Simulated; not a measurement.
# SnSe2/MgBr2: band offsets and transmission through a thin layer, part 3 of 5

Wanted: offsets, T(E) and decay with thickness for SnSe2/MgBr2. The lead is SnSe2 1T layers and the layer set into it MgBr2 1T layers, on a common net of side 3.84 Å (+0.0 % and +0.3 % against typed lattice constants near PBE's). Layer spacings come from each crystal relaxed along the normal on that net, and the joins take the mean spacing. The first steps treat the bulk crystals alone. r2SCAN has lattice constants of its own, so the true strain differs.

r2SCAN+D3(BJ) DFT, plane waves, PAW files (the session's first sound run).

So far. Step 3 (The bulk crystal and its band edges, strain 0, crystal …): The searched edges give 0.890 eV, under the 1.04 eV of the mesh, which misses an edge. Step 5 (Band edges, strain 0.0026, crystal MgBr2 1T layers): The searched edges give 5.16 eV, as on the mesh.

## 6. Transmission through the layer, stack SnSe2 12 / MgBr2 3, barrier thickness 6.15 Å

This step: r2SCAN DFT, plane waves, PAW files; ballistic transmission by layer matching, the first crystal as both leads.

System of this step: SnSe2 (12) / MgBr2 (3). The cell holds 15 atoms: 8 Se, 4 Sn, 2 Br and 1 Mg. Its edges and angles: a = 3.840 Å, b = 3.840 Å, c = 31.056 Å, α = 90.0°, β = 90.0°, γ = 120.0°. Regions: 0: SnSe2, 12 atoms (8 Se and 4 Sn); 1: MgBr2, 3 atoms (2 Br and 1 Mg). The structure's axis is c.

The layer is set into the first crystal, whose middle serves as both leads. T(E) is solved over a window about the lead's gap, at the wavevectors (0, 0) and (0, 0.4557).

input.yaml

```yaml
crystal:
  lattice:
    - [3.84, 0.0, 0.0]
    - [-1.92, 3.3255375505, 0.0]
    - [0.0, 0.0, 31.0555881029]
  atoms:
    - { symbol: Se, position: [0.3333333333, 0.6666666667, 0.0] }
    - { symbol: Sn, position: [0.0, 0.0, 0.0504979785] }
    - { symbol: Se, position: [0.6666666667, 0.3333333333, 0.100995957] }
    - { symbol: Se, position: [0.3333333333, 0.6666666667, 0.1996051866] }
    - { symbol: Sn, position: [0.0, 0.0, 0.2501031651] }
    - { symbol: Se, position: [0.6666666667, 0.3333333333, 0.3006011436] }
    - { symbol: Se, position: [0.3333333333, 0.6666666667, 0.3992103731] }
    - { symbol: Sn, position: [0.0, 0.0, 0.4497083516] }
    - { symbol: Se, position: [0.6666666667, 0.3333333333, 0.5002063301] }
    - { symbol: Se, position: [0.3333333333, 0.6666666667, 0.5988155597] }
    - { symbol: Sn, position: [0.0, 0.0, 0.6493135382] }
    - { symbol: Se, position: [0.6666666667, 0.3333333333, 0.6998115167] }
    - { symbol: Br, position: [0.3333333333, 0.6666666667, 0.8018279647] }
    - { symbol: Mg, position: [0.0, 0.0, 0.8499057583] }
    - { symbol: Br, position: [0.6666666667, 0.3333333333, 0.897983552] }
kpoints:
  mp_grid: { grid: [8, 8, 1] }
scf:
  occupations: { method: fermi_dirac, width: 0.02585 }
  max_iter: 120
hamiltonian:
  xc: r2scan
output:
  eigenvalues: true
  transmission:
    leads: [[4, 7]]
    kpoints: [[0.0, 0.0], [0.0, 0.4557]]
    e_range: [-1.94, 2.46]
    de: 0.06
  write_potential: true
  write_density: true
  volumetric_format: npy
```

Run with:

```
> dft run input.yaml --threads 4 --pin off --max-ram 10240MiB --backend cpu --events-out ev --progress --plain --runs-dir out
```

Numbers of over 12 decimals in the logs are rounded to 6 here.

What it wrote:

```text
[...]
Crystal: 15 atoms, lattice volume = 396.582 Å³
Basis set: ecut = 500 eV, 9935 PW (Γ), exchange–correlation on 120×120×960 points (64 copies of the dense FFT grid, shifted against one another)
Bands: 125, of which v1, the nominal top of the filled ones, is band 104 counted from 1 (103 counted from 0)
Symmetry: 12 space group operations
[...]
k-points: 10 of 64
[...]
SCF iter   1: F=—  HF=-75501.788369 eV  |F-HF|=—  |Δ(HF+E_count)|=         —  Δρ=5.96e-3  dr2=2.41e-1  dr2_τ=3.54e-2  ethr=1.77e-3  ⟨swp⟩=6.2  Hψ=4636  notcnv=0  defer=41
[...]
SCF iter   9: F=-75501.878911 eV  HF=-75501.878911 eV  |F-HF|=1.64e-8  |Δ(HF+E_count)|=   3.09e-7  Δρ=2.97e-6  dr2=4.70e-8  dr2_τ=1.10e-9  ethr=4.81e-11  ⟨swp⟩=9.5  Hψ=5533  notcnv=0
SCF 1 converged in 9 iterations: F = -75501.878911 eV  dr2 = 4.70e-8
[...]
transmission: 9 of 90 steps passed
transmission: 25 of 90 steps passed
[...]
transmission: 90 of 90 steps passed
SCF converged after 9 iterations
Free energy (F): -75501.878911 eV
[...]
Internal energy: -75501.878911 eV  (E = F + TS)
E sigma→0 (E₀):  -75501.878911 eV
Fermi energy:    7.186962 eV
[...]
--- Band table (eV; the first three rows and the last of 10) ---
  k-point 0: bands = [... 100 lower, 6.4880, 6.4942, 6.5221, 6.5221, 8.2369, 8.6814, 9.0226, 9.3654, ... 17 higher]
  k-point 1: bands = [... 100 lower, 6.5270, 6.5866, 6.5943, 6.6423, 9.0639, 9.1582, 9.2803, 9.3795, ... 17 higher]
  k-point 2: bands = [... 100 lower, 6.4211, 6.4855, 6.5203, 6.5938, 8.5094, 8.6762, 8.8880, 9.0374, ... 17 higher]
  k-point 9: bands = [... 100 lower, 5.9002, 6.0193, 6.1816, 6.2928, 8.3930, 8.6188, 8.8746, 9.0993, ... 17 higher]
--- Transmission ---
  basis      : 127 plane waves across, 45 finite elements along
  points     : 2, as listed
  energies   : 74 from -1.940000 to 2.440000 eV about the Fermi level, 0.060000 eV apart; the leads are filled to 0.000000 eV, and channels, transmission and decay are at -0.020000 eV
  crystal 0  : Se2Sn1, at the sites [4, 7], period 6.1989 Å, over 24.80 Å; its Hamiltonian steps by up to 23.6 meV
    offset         : up to 0.0000 Å between an atom of the period and one for which it stands
    channels       : 0.000000e0 a spin
    conductance    : none, the energies end too early or step too widely for 300 K: set another output.transmission.e_range or a lower de, or, where they end at an eighth of basis.ecutwfc, a higher one
    slowest decay  : 0.1038 /Å at (0.0000, 0.0000)
  junction   : crystal 0 to crystal 0, 10.87 to 35.72 Å
    transmission   : 0.000000e0 a spin
[...]
```

The job ended after 28 s (4 threads of Arm Neoverse V2, shared host; peak memory 2.4 GiB).

This step gave:

- free energy: -75501.8789 eV
- Fermi energy: 7.187 eV
- potential step in the lower lead: 23.6 meV
- slowest decay in the lead, at its filling level: 0.1038 Å⁻¹

One spin. The transmission, mean over the listed wavevectors by energy, zero at the Fermi level:

```
energy (eV)  transmission, mean over the listed wavevectors
      -1.94                                           0.131
      -1.76                                           0.130
      -1.64                                           0.127
      -1.46                                           0.120
      -1.34                                           0.149
      -1.28                                           0.176
      -1.16                                           0.130
      -1.04                                          0.0901
      -0.86                                          0.0702
      -0.74                                          0.0515
      -0.56                                         0.00990
      -0.44                                               0
      -0.26                                               0
      -0.14                                               0
      -0.02                                               0
       0.04                                               0
       0.16                                               0
       0.34                                               0
       0.46                                         0.00474
       0.58                                          0.0632
       0.64                                          0.0179
       0.76                                         0.00199
       0.94                                         0.00799
       1.06                                          0.0275
       1.24                                          0.0382
       1.36                                          0.0398
       1.54                                          0.0379
       1.66                                          0.0348
       1.84                                          0.0281
       1.96                                          0.0223
       2.14                                          0.0114
       2.26                                         0.00226
       2.44                                               0
```

Lower lead, k parallel (0, 0); values up to 1.5 1/Å, a degenerate pair printed once or twice; energies at which all values exceed this have no row. Im kz of the slowest decaying states against energy, zero at the Fermi level:

```
energy (eV)  decay 1 (Å⁻¹)  decay 2 (Å⁻¹)  decay 3 (Å⁻¹)  decay 4 (Å⁻¹)
     -1.820          0.935           1.24              -              -
     -1.580          0.677           1.04           1.21              -
     -1.400          0.498           1.07           1.20              -
     -1.220          0.175           1.08           1.18              -
     -0.980          0.184           1.09           1.15           1.48
     -0.800           1.10           1.13           1.46              -
     -0.620          0.155           1.10           1.11           1.44
     -0.380         0.0654          0.389           1.08           1.10
     -0.200         0.0906          0.464           1.06           1.09
     -0.020          0.104          0.513           1.04           1.09
      0.220          0.110          0.556           1.01           1.08
      0.400          0.106          0.579          0.989           1.08
      0.580         0.0947          0.595          0.966           1.07
      0.820         0.0557          0.609          0.933           1.06
      1.000          0.615          0.908           1.06           1.23
      1.180          0.618          0.881           1.05           1.20
      1.420          0.618          0.844           1.04           1.17
      1.600          0.615          0.814           1.03           1.14
      1.780          0.610          0.782           1.02           1.12
      2.020          0.600          0.736           1.00           1.08
      2.200          0.590          0.698          0.994           1.06
      2.380         0.0949          0.578          0.654          0.983
```

Lower lead, k parallel (0, 0). Re kz of states that move upwards against energy, zero at the Fermi level:

```
energy (eV)  channel 1 (Å⁻¹)  channel 2 (Å⁻¹)  channel 3 (Å⁻¹)
      -1.94           -0.307                -                -
      -1.76           -0.274                -                -
      -1.64           -0.252                -                -
      -1.46           -0.221                -                -
      -1.34           -0.200                -                -
      -1.16           -0.269           -0.269           -0.169
      -1.04           -0.147                -                -
      -0.86           -0.113                -                -
      -0.74          -0.0870            0.225            0.225
      -0.56          -0.0312                -                -
      -0.44                -                -                -
      -0.26                -                -                -
      -0.14                -                -                -
      -0.02                -                -                -
       0.04                -                -                -
       0.16                -                -                -
       0.34                -                -                -
       0.46                -                -                -
       0.64                -                -                -
       0.76                -                -                -
       0.94           0.0339                -                -
       1.06           0.0800                -                -
       1.24            0.128                -                -
       1.36            0.157                -                -
       1.54            0.201                -                -
       1.66            0.231                -                -
       1.84            0.279                -                -
       1.96            0.316                -                -
       2.14            0.382                -                -
       2.26            0.455                -                -
       2.44                -                -                -
```

Lower lead, k parallel (0, 0.4557); values up to 1.5 1/Å, a degenerate pair printed once or twice; energies at which all values exceed this have no row. Im kz of the slowest decaying states against energy, zero at the Fermi level:

```
energy (eV)  decay 1 (Å⁻¹)  decay 2 (Å⁻¹)  decay 3 (Å⁻¹)  decay 4 (Å⁻¹)
    -1.7600          0.118          0.137          0.304           1.05
    -1.5200          0.115          0.259           1.03              -
    -1.2800         0.0811          0.168           1.00              -
    -0.9800         0.0922          0.161          0.971              -
    -0.7400         0.0469          0.148          0.181          0.945
    -0.5000          0.173          0.187          0.234          0.918
    -0.2600          0.183          0.184          0.306          0.891
    -0.0200          0.167          0.183          0.352          0.864
     0.2200          0.131          0.169          0.384          0.836
     0.5200          0.112          0.413          0.800              -
     0.7600          0.134          0.429          0.771              -
     1.0000         0.0763          0.182          0.441          0.740
     1.2400          0.169          0.207          0.449          0.709
     1.4800          0.215          0.222          0.454          0.676
     1.7200          0.231          0.246          0.456          0.642
     2.0200          0.237          0.272          0.455          0.596
     2.2600          0.237          0.286          0.452          0.557
```

At the listed wavevectors the lead's channels close after -0.56 eV and open again at +0.46 eV (grid energies). At +0.66 eV, 0.2 eV over the upper of these grid energies, the mean transmission is 0.014, and at -0.76 eV it is 0.055. In the worse lead the potential repeats within 24 meV, which the program lets pass.

(Continued in part 4 of 5.)

[Logs are printed without paths, hosts, clocks, repeated set-up lines and the standing remarks that a program may print on its own settings, such as how far it seeks lower states.]

[Hosts, paths, dates, database ids (printed as entryN), source tags and the programs' standing remarks are cut or masked in the printed files.]
